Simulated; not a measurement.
Records of electronic-structure calculations.

### Tc(0001) / 6.0 Å vacuum / Tc(0001) under bias

The cell holds 24 atoms: 24 Tc. Cell: a = 2.740 Å, b = 2.740 Å, c = 68.378 Å, α = 90.0°, β = 90.0°, γ = 120.0°. It derives from Tc. Regions: left lead, 12 atoms (12 Tc); right lead, 12 atoms (12 Tc). Vacuum lies along c.

```
method                   : plane-wave DFT, PBE, PAW files; density and current solved under bias between two reservoirs (Landauer), atoms on ideal sites (and 1 further level or step)
program                  : unnamed code
settings of one run      : cutoff 500 eV, 8×8×1 k-mesh, Fermi-Dirac occupations, smearing width 0.1 eV, left face Tc(0001), right face Tc(0001), gap 6 A, plane to plane, PAW set dft
cost                     : 1 run, 28 min in all on 4 threads of Arm Neoverse V1, shared host (the runs of this entry)
notes                    : The program’s warnings: xc potential rough in thin density. 1 further run is left out: refused by the program, or repeats without effect or without named leads.
conductance at 0 V       : 4.7e13 S/m²
current density at 0.3 V : 6.82e12 A/m²
current density at 0.6 V : 1.78e13 A/m²
current density at 1 V   : 3.25e13 A/m²
current density at 1.5 V : 4.53e13 A/m²
current density at 2 V   : 5.42e13 A/m²
voltage drop at 2 V      : 1.96 V
```

The junction passes 5.4e13 A/m² at 2 V and has a conductance of 4.7e13 S/m² at 0 V. With 0.039 G0 per surface cell the junction is in the tunnelling regime.

[Logs are printed without paths, hosts, clocks, repeated set-up lines and the standing remarks that a program may print on its own settings, such as how far it seeks lower states.]

[Hosts, paths, dates, database ids (printed as entryN), source tags and the programs' standing remarks are cut or masked in the printed files.]
